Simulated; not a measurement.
## Random rutile alloy of SiO2 and TiO2 (480 atoms): a reference run and its variants

The cell holds 480 atoms: 133 Si, 320 O and 27 Ti. Cell: a = 16.996 Å, b = 16.996 Å, c = 13.573 Å, α = 90.0°, β = 90.0°, γ = 90.0°. It derives from SiO2 (rutile) and TiO2, repeated 4×4×5. Rutile SiO2, 4 x 4 x 5 conventional cells, 27 of 160 Si sites given to Ti at random (x = 0.169), lattice by Vegard's rule (cell 4.249, 4.249, 2.715, 90, 90, 90); not relaxed, displaced by a Gaussian of 0.02 Å.

Geometry: as built.

Reference run: Kohn-Sham DFT, PBE, PAW (set soft_2), plane waves, cutoff 420 eV, Γ point, fixed occupations.

```
r.m.s. force component                           : 1.51 eV/Å
pressure                                         : 15.13 GPa
gap (highest filled to lowest empty level) : 2.429 eV
SCF cycles                                       : 10
time                                             : 7.1 s on 1 × NVIDIA GB200 with 32 threads of Arm Neoverse V2, shared host
```

**Question.** The same geometry is run again with each of these changes. How far do the results move, and how long does each run take?
- functional HSE06
- functional r2SCAN (500 eV)
- functional LDA
- functional HSE06, support functions
- functional PBE0
- functional PBEsol
- functional B3LYP
- functional PBE0, support functions

Each row is set against the plane-wave reference (Kohn-Sham DFT, PBE, PAW (set soft_2), plane waves; r.m.s. force component 1.51 eV/Å). Times are for 1 × NVIDIA GB200 with 32 threads of Arm Neoverse V2, shared host. The reference's time includes grids, which some other runs skip.

```tsv
run	Δ force, r.m.s. (meV/Å)	share of r.m.s. force (%)	Δ pressure (GPa)	Δ gap (eV)	cycles	time	host memory (GiB)
reference	-	-	-	-	10	7.1 s	2.4
functional HSE06	82.0	5.43	-10.8	1.90	22	3.3 min	38
functional r2SCAN (500 eV)	78.4	5.19	-8.56	0.507	10	8.3 s	2.9
functional LDA	97.4	6.45	-14.7	-0.149	10	5.5 s	2.3
functional HSE06, support functions	81.9	5.42	-10.8	1.90	15	53 s	5.3
functional PBE0	82.4	5.45	-10.8	2.68	22	3 min	39
functional PBEsol	54.2	3.59	-7.13	-0.0737	11	5.5 s	2.6
functional B3LYP	96.5	6.39	-4.61	2.17	23	3 min	38
functional PBE0, support functions	82.2	5.45	-10.9	2.68	15	5.1 min	8.1
```

Among the changes of functional, dispersion, potentials or spin set against this reference that can be judged, functional LDA moves the forces most, by 97 meV/Å r.m.s. (6.4 %). Left aside, for changing more than the model or being in doubt: functional HSE06, support functions (82 meV/Å) and functional PBE0, support functions (82 meV/Å). The gap changes by +1.90 eV with HSE06. 

[Logs are printed without paths, hosts, clocks, repeated set-up lines and the standing remarks that a program may print on its own settings, such as how far it seeks lower states.]

[Hosts, paths, dates, database ids (printed as entryN), source tags and the programs' standing remarks are cut or masked in the printed files.]
